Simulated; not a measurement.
# Ga2Se2 bilayer (AA') in a perpendicular field, part 3 of 3

Wanted: the out-of-plane response of the Ga2Se2 bilayer (AA'). A positive field points along +c.

Plane-wave DFT, PBE-D3(BJ), built-in PAW.

So far. Step 9 (Atoms held, field -0.2 V/Å): The dipole is -0.185 e·Å, and the gap 1.481 eV.

**10. Atoms held, field 0.3 V/Å**

The input, input.yaml:

```yaml
crystal:
  lattice:
    - [3.7705183897, 0.0, 0.0]
    - [-1.8852591948, 3.2653647109, 0.0]
    - [0.0, 0.0, 30.8020374209]
  atoms:
    - { symbol: Se, position: [0.3333333333, 0.6666666667, 0.2921884639] }
    - { symbol: Ga, position: [0.0, 0.0, 0.3305301222] }
    - { symbol: Ga, position: [0.0, 0.0, 0.4099188797] }
    - { symbol: Se, position: [0.3333333333, 0.6666666667, 0.448185108] }
    - { symbol: Se, position: [0.0, 0.0, 0.551814892] }
    - { symbol: Ga, position: [0.3333333333, 0.6666666667, 0.5900811203] }
    - { symbol: Ga, position: [0.3333333333, 0.6666666667, 0.6694698778] }
    - { symbol: Se, position: [0.0, 0.0, 0.7078115361] }
kpoints:
  mp_grid: { grid: [12, 12, 1] }
  band_path:
    path: [[0, 0, 0], [0.5, 0, 0], [0.33333333, 0.33333333, 0], [0, 0, 0]]
    npoints: 16
hamiltonian:
  xc: pbe
  dispersion: d3bj
scf:
  occupations: { method: fermi_dirac, width: 0.02585 }
  convergence: { dr2_threshold: 1.0e-10 }
efield:
  axis: 3
  dipole_correction: true
  ramp_position: 0.962
  ramp_width: 0.0761
  amplitude: 0.3
output:
  write_potential: true
  write_density: true
  volumetric_format: npy
```

Launch:

```bash
dft run input.yaml --threads 4 --pin off --max-ram 8192MiB --backend cpu --events-out ev --progress --plain --runs-dir out
```

Numbers of over 12 decimals in the logs are rounded to 6 here.

What it wrote:

```text
[...]
Crystal: 8 atoms, lattice volume = 379.238 Å³
Basis set: ecut = 420 eV, 7411 PW (Γ)
Bands: 70, of which v1, the nominal top of the filled ones, is band 58 counted from 1 (57 counted from 0)
Symmetry: 6 space group operations
k-points: 19 of 144 (time reversal used)
[...]
k-point 0: bands = [... 54 lower, 0.1820, 0.3579, 0.3579, 0.9107, 2.4006, 3.0396, 3.4123, 3.7625, ... 8 higher]
  k-point 1: bands = [... 54 lower, 0.0685, 0.2517, 0.2846, 0.9701, 2.8938, 3.4320, 3.8390, 4.1990, ... 8 higher]
  k-point 2: bands = [... 54 lower, -0.2138, -0.0119, 0.3228, 0.8980, 3.4804, 3.7370, 3.9185, 4.1852, ... 8 higher]
  k-point 18: bands = [... 54 lower, -1.1329, -1.1004, -0.6828, -0.6133, 2.8992, 3.3727, 3.7399, 4.0813, ... 8 higher]
[key lines of the parts left out:]
SCF converged after 15 iterations
Free energy (F): -37015.154497 eV
Fermi energy:    1.712855 eV
Dipole field:    D = 0.132424 V/Å  (p = 0.277535 e·Å, saw-weighted, corrected)
```

Run time: 47 s. Hardware: 4 threads of Arm Neoverse V1, shared host; peak memory 1.2 GiB.

The dipole is 0.278 e·Å, and the gap 1.429 eV.

**11. Atoms held, field -0.3 V/Å**

input.yaml: that of step 10 with these lines changed.

```diff
@@ -30,3 +30,3 @@
   ramp_width: 0.0761
-  amplitude: 0.3
+  amplitude: -0.3
 output:
```

What it wrote:

```text
[...]
Crystal: 8 atoms, lattice volume = 379.238 Å³
Basis set: ecut = 420 eV, 7411 PW (Γ)
Bands: 70, of which v1, the nominal top of the filled ones, is band 58 counted from 1 (57 counted from 0)
Symmetry: 6 space group operations
k-points: 19 of 144 (time reversal used)
[...]
k-point 0: bands = [... 54 lower, 0.1825, 0.3585, 0.3585, 0.9112, 2.4011, 3.0401, 3.4128, 3.7630, ... 8 higher]
  k-point 1: bands = [... 54 lower, 0.0690, 0.2522, 0.2852, 0.9706, 2.8944, 3.4325, 3.8396, 4.1995, ... 8 higher]
  k-point 2: bands = [... 54 lower, -0.2133, -0.0114, 0.3234, 0.8985, 3.4809, 3.7376, 3.9190, 4.1857, ... 8 higher]
  k-point 18: bands = [... 54 lower, -1.1324, -1.0999, -0.6822, -0.6128, 2.8997, 3.3733, 3.7405, 4.0818, ... 8 higher]
[key lines of the parts left out:]
SCF converged after 15 iterations
Free energy (F): -37015.154497 eV
Fermi energy:    1.713371 eV
Dipole field:    D = -0.132427 V/Å  (p = -0.277542 e·Å, saw-weighted, corrected)
```

Run time: 47 s. Hardware: 4 threads; peak memory 1.2 GiB.

The dipole is -0.278 e·Å, and the gap 1.429 eV.

**12. Single point, field 0.4 V/Å**

input.yaml: that of step 11 with these lines changed.

```diff
@@ -28,5 +28,5 @@
   dipole_correction: true
-  ramp_position: 0.962
-  ramp_width: 0.0761
-  amplitude: -0.3
+  ramp_position: 0.9318
+  ramp_width: 0.1364
+  amplitude: 0.4
 output:
```

What it wrote:

```text
[...]
Crystal: 8 atoms, lattice volume = 379.238 Å³
Basis set: ecut = 420 eV, 7411 PW (Γ)
Bands: 70, of which v1, the nominal top of the filled ones, is band 58 counted from 1 (57 counted from 0)
Symmetry: 6 space group operations
k-points: 19 of 144 (time reversal used)
[...]
k-point 0: bands = [... 54 lower, 0.2224, 0.4275, 0.4275, 0.9320, 2.3634, 3.0641, 3.3605, 3.8194, ... 8 higher]
  k-point 1: bands = [... 54 lower, 0.1087, 0.2597, 0.3205, 0.9977, 2.8446, 3.4680, 3.7831, 4.2563, ... 8 higher]
  k-point 2: bands = [... 54 lower, -0.1740, 0.0551, 0.2848, 0.9340, 3.4152, 3.6903, 3.9613, 4.2375, ... 8 higher]
  k-point 18: bands = [... 54 lower, -1.1785, -1.1117, -0.6457, -0.5603, 2.8485, 3.4163, 3.6787, 4.1306, ... 8 higher]
[key lines of the parts left out:]
SCF converged after 17 iterations
Free energy (F): -37015.186885 eV
Fermi energy:    1.708950 eV
Dipole field:    D = 0.176663 V/Å  (p = 0.370250 e·Å, saw-weighted, corrected)
```

Elapsed: 50 s, on 4 threads; peak memory 1.2 GiB; 3.3 min of CPU time.

The dipole is 0.370 e·Å, and the gap 1.364 eV.

**13. Single point, field -0.4 V/Å**

input.yaml: that of step 12 with these lines changed.

```diff
@@ -30,3 +30,3 @@
   ramp_width: 0.1364
-  amplitude: 0.4
+  amplitude: -0.4
 output:
```

What it wrote:

```text
[...]
Crystal: 8 atoms, lattice volume = 379.238 Å³
Basis set: ecut = 420 eV, 7411 PW (Γ)
Bands: 70, of which v1, the nominal top of the filled ones, is band 58 counted from 1 (57 counted from 0)
Symmetry: 6 space group operations
k-points: 19 of 144 (time reversal used)
[...]
k-point 0: bands = [... 54 lower, 0.2224, 0.4275, 0.4275, 0.9320, 2.3634, 3.0641, 3.3605, 3.8194, ... 8 higher]
  k-point 1: bands = [... 54 lower, 0.1087, 0.2597, 0.3205, 0.9977, 2.8446, 3.4680, 3.7831, 4.2563, ... 8 higher]
  k-point 2: bands = [... 54 lower, -0.1740, 0.0551, 0.2848, 0.9340, 3.4152, 3.6903, 3.9613, 4.2375, ... 8 higher]
  k-point 18: bands = [... 54 lower, -1.1785, -1.1117, -0.6457, -0.5603, 2.8485, 3.4163, 3.6787, 4.1306, ... 8 higher]
[key lines of the parts left out:]
SCF converged after 17 iterations
Free energy (F): -37015.186885 eV
Fermi energy:    1.708950 eV
Dipole field:    D = -0.176663 V/Å  (p = -0.370250 e·Å, saw-weighted, corrected)
```

Run time: 50 s. Hardware: 4 threads; peak memory 1.2 GiB; 3.3 min of CPU time.

The dipole is -0.370 e·Å, and the gap 1.364 eV.

**14. Response, atoms held**

This step: plane-wave DFT, PBE-D3(BJ), built-in PAW; response to a field along the normal, atoms held.

The dipoles give the slope, and the difference of two potentials shows where the field is screened.

This step gave:

```
equivalent conductor thickness p/(ε₀AE) : 13.59 Å
distance between the outer atoms        : 12.80 Å
```

Table of dipole of the cell by applied field:

```csv
applied field (V/Å),dipole of the cell (e·Å)
-0.400,-0.370
-0.300,-0.278
-0.200,-0.185
-0.100,-0.0925
-0.050,-0.0462
0.000,6.9e-6
0.050,0.0462
0.100,0.0925
0.200,0.185
0.300,0.278
0.400,0.370
```

Local field over the applied field, running mean. From the potentials at -0.05 and 0.05 V/Å; running mean over 2.8 Å. The local field over applied field by z:

z (Å), local field over applied field and a bar:
```
        5      0.994 ##############################
        6      0.955 #############################
        7      0.774 #######################
        8      0.457 #############
        9      0.169 ###
       10      0.073 
       11      0.093 #
       12      0.085 #
       13      0.075 
       14      0.169 ###
       15      0.296 #######
       16      0.281 #######
       17      0.141 ##
       18      0.069 
       19      0.093 #
       20      0.085 
       21      0.079 
       22      0.213 #####
       23      0.523 ###############
       24      0.826 ########################
       25      0.969 #############################
       26      0.996 ##############################
```

The induced electron density oscillates, so the rows of the table below give means over windows of 1 Å about each position, cut where the curve ends. Its maxima inside the range that stand out by 2 % of the span (Å: e/Å³ per V/Å): 8.0: 0.00353, 11.0: 6.8e-4, 12.5: 0.00126, 16.1: 0.00246, 19.0: 6.4e-4, 20.5: 0.00135. Its minima: 10.3: -0.00135, 11.8: -6.4e-4, 14.7: -0.00246, 18.3: -0.00126, 19.8: -6.8e-4, 22.8: -0.00353.

Electrons, planar mean, per unit field. Table of induced electron density by z; means over each step:

z (Å), induced electron density (e/Å³ per V/Å) and a bar from the least value:
```
        5    0.00003 ###############
        6    0.00021 ################
        7    0.00132 ######################
        8    0.00299 ##############################
        9    0.00094 ####################
       10   -0.00069 ############
       11    0.00025 ################
       12   -0.00005 ###############
       13    0.00042 #################
       14   -0.00116 #########
       15   -0.00148 ########
       16    0.00187 ########################
       17    0.00084 ###################
       18   -0.00067 ############
       19    0.00023 ################
       20   -0.00006 ###############
       21    0.00041 #################
       22   -0.00131 ########
       23   -0.00298 
       24   -0.00095 ##########
       25   -0.00014 ##############
       26   -0.00002 ###############
```

The smaller of the gaps on the path and on the k-mesh, counted as 0 under 0.03 eV. The gap by applied field:

```csv
applied field (V/Å),gap (eV)
-0.400,1.36
-0.300,1.43
-0.200,1.48
-0.100,1.51
-0.050,1.52
0.000,1.53
0.050,1.52
0.100,1.51
0.200,1.48
0.300,1.43
0.400,1.36
```

By hand: between -0.05 and 0.05 V/Å the dipole changes by 0.09244 e·Å, a slope of 0.9244 e·Å²/V. A perfect conductor of thickness t has p = ε₀AEt, so t = 180.95 × 0.9244 / 12.312 = 13.59 Å (e/ε₀ = 180.95 V·Å, A in Å²).

The induced dipole is that of a conductor 13.59 Å thick.

**15. Outcome**

| Property | Result |
| --- | --- |
| gap without field | 1.53 eV |
| ionisation energy, upper face | 5.47 eV |
| electron affinity, upper face | 3.94 eV |
| equivalent conductor thickness, atoms held | 13.6 Å |

The induced dipole equals that of a perfect conductor 13.59 Å thick, while the outer atoms lie 12.80 Å apart; an out-of-plane ε follows only once a thickness t is chosen, by 1 − 1/ε = 13.59 Å / t. The gap goes from 1.53 eV to 1.36 eV at -0.4 V/Å. With the field reversed the gap is 1.36 eV at 0.4 V/Å. Semilocal functionals give gaps that are too small, and excitons are not included. Spin-orbit coupling is left out.

[Logs are printed without paths, hosts, clocks, repeated set-up lines and the standing remarks that a program may print on its own settings, such as how far it seeks lower states.]

[Hosts, paths, dates, database ids (printed as entryN), source tags and the programs' standing remarks are cut or masked in the printed files.]

[Maps of the electrostatic potential energy from the program leave out the sawtooth potential of an applied field or a dipole correction, so their vacuum need not be flat; planar profiles and work functions include it.]
